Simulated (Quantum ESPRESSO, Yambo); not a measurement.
Two runs on SnSe2 (1T monolayer).

The cell holds 3 atoms: 1 Sn and 2 Se. Cell: a = 3.872 Å, b = 3.872 Å, c = 15.000 Å, α = 90.0°, β = 90.0°, γ = 120.0°. Vacuum lies along c.

```
Sn Se
1.0
     3.87165    0.00000    0.00000
    -1.93583    3.35295    0.00000
     0.00000    0.00000   15.00000
Sn Se
1 2
Direct
  0.00000 0.00000 0.50000
  0.33333 0.66667 0.60643
  0.66667 0.33333 0.39357
```

The structure was relaxed with PBE. The runs that relaxed it are not among those shown.

The first (Yambo, G0W0 on PBE, norm-conserving files, 6×6×1 mesh, 155 bands, screening to 108.8 eV, Godby-Needs plasmon pole) moved the gap on the mesh from 0.79 eV to 1.86 eV.

What gap does the second give (Yambo, G0W0 on PBE, norm-conserving files, 6×6×1 mesh, 293 bands, screening to 136.1 eV, Godby-Needs plasmon pole)?

1.87 eV, that is +0.01 eV from the first. More bands and a higher cutoff deepen the correlation part, unequally for the two edges.

In the G0W0 run levels were corrected at 3 k points alone, so a gap called «on the mesh» is the least over those, and an edge elsewhere would be missed.

The many-body steps are scalar-relativistic: spin-orbit coupling is not in them.

Measured cost of this study's runs, whether or not they are used above (PBE, SnSe2, 3 atoms, cutoff 104 Ry), all on 8 MPI ranks of Arm Neoverse V1, shared host:

| program | run | k-mesh | bands | wall time |
| --- | --- | --- | --- | --- |
| Quantum ESPRESSO's pw.x | SCF | 9×9×1 | – | 46 s |
| Quantum ESPRESSO's pw.x | states at fixed density | 6×6×1 | 293 | 1.7 min |

Each time is that of one step. Some steps read the files of earlier runs, which need not all be listed here.

[Paths, hosts, dates, memory and timing lines, banners, echoed tables and standing remarks are left out of the program output.]

[Logs are printed without paths, hosts, clocks, repeated set-up lines and the standing remarks that a program may print on its own settings, such as how far it seeks lower states.]

[Runs of the session that timed out or met a known fault of the program may be left out.]

[Hosts, paths, dates, database ids (printed as entryN), source tags and the programs' standing remarks are cut or masked in the printed files.]

[This study's Quantum ESPRESSO runs used version 7.5.]
